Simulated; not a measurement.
Rows from a G0W0 calculation on WS2/WSe2 (heterobilayer) (G0W0 on PBE, plane waves, PAW; 9×9×1 mesh, 733 empty bands, screening to 90 eV), in eV. Spin-orbit coupling is left out.

| row | Σx | Σc | Vxc | Z |
| --- | --- | --- | --- | --- |
| A | -15.75 | -3.79 | -19.97 | 0.74 |
| B | -18.35 | 0.45 | -17.68 | 0.75 |
| C | -18.74 | 0.40 | -18.15 | 0.74 |
| D | -15.78 | -3.48 | -19.71 | 0.74 |

Q: Which rows are filled states and which are empty ones, and how can one tell?

Filled: B and C. Empty: A and D. The sign of Σc tells: for a filled state bare exchange, which holds its interaction with itself, lies below Vxc (Σx − Vxc is -0.6 eV or lower here) and screening gives part back as a positive Σc. For an empty state Σx lies above Vxc (+3.9 eV or more) and the Coulomb hole leaves Σc negative.

Cost of the run (G0W0, PBE, WSeS, 6 atoms, k-mesh 9×9×1, cutoff 420 eV, 733 empty bands, screening cutoff 90 eV, contour deformation): 2.3 min of wall time on 1 × NVIDIA H100 80GB HBM3 (shared by up to 6 runs) with 3 threads of AMD EPYC 7R13 (Zen 3), shared host.

[Runs of the session that timed out or met a known fault of the program may be left out.]

[Cells called generated may have been cut or substituted from an entry of the Crystallography Open Database or the Materials Project.]

[Hosts, paths, dates, database ids (printed as entryN), source tags and the programs' standing remarks are cut or masked in the printed files.]
